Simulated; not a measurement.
**Li6BiSb (built on the sites of a database entry of Li3Sb): relaxing the cell for a phonon run**

The structure is hexagonal, space group P-6m2 (No. 187). The conventional cell has a = 4.693 Å, b = 4.693 Å, c = 8.347 Å, α = 90.00°, β = 90.00°, γ = 120.00°. Li has 3 Sb at 2.71 Å and 6 Li at 3.02 Å nearest. Nearest to Li lie 3 Bi at 2.71 Å and 6 Li at 3.04 Å. Nearest to Li lie 7 Li at 2.76 to 3.08 Å and 1 Sb at 2.79 Å and 3 Bi at 3.04 Å. Li has 7 Li at 2.67 to 3.08 Å and 1 Bi at 2.84 Å and 3 Sb at 3.02 Å nearest. Nearest to Sb lie 11 Li at 2.71 to 3.02 Å. Nearest to Bi lie 11 Li at 2.71 to 3.04 Å. Farther neighbours are not listed.

```xyz
8
Lattice="4.6926 0.0000 0.0000 -2.3463 4.0639 0.0000 0.0000 0.0000 8.3466" Properties=species:S:1:pos:R:3 pbc="T T T"
Li    0.0000    0.0000    2.0867
Li    0.0000    0.0000    6.2600
Li    0.0000    2.7093    4.8811
Li    2.3463    1.3546    0.7541
Li    0.0000    2.7093    7.6388
Li    2.3463    1.3546    3.4192
Sb    0.0000    2.7093    2.0867
Bi    2.3463    1.3546    6.2600
```

| Property | Result |
| --- | --- |
| method | DFT PBEsol, scalar-relativistic, plane waves, norm-conserving pseudopotentials |
| program | unnamed code |
| settings of one run | cutoff 1088.46 eV, 9×9×4 k-mesh, fixed occupations |
| cost | 3 runs, 54 s in all on 8 threads of Intel Xeon Platinum 8375C at 2.90GHz (Ice Lake), shared host (the runs of this entry) |
| notes | The structure was built from a prototype and need not be the compound’s stable phase. Spin-orbit coupling is left out, which can matter for the heavy elements here. The starting cell was built on a prototype and not taken from a measurement, so the phase need not exist. |
| space group after relaxation (within 0.01 Å) | P-6m2 |
| lattice constant a | 4.693 Å |
| lattice constant b | 4.693 Å |
| lattice constant c | 8.347 Å |
| volume per atom | 19.9 Å³ |
| gap on the k-mesh | 0.337 eV |

The largest force component left is 0.94 meV/Å and the pressure is 0.002 GPa, within the tolerances set. The cell now holds 19.90 Å³/atom. The relaxation keeps the symmetry of its start, so it says nothing on stability against lower symmetry.

[Logs are printed without paths, hosts, clocks, repeated set-up lines and the standing remarks that a program may print on its own settings, such as how far it seeks lower states.]

[Hosts, paths, dates, database ids (printed as entryN), source tags and the programs' standing remarks are cut or masked in the printed files.]
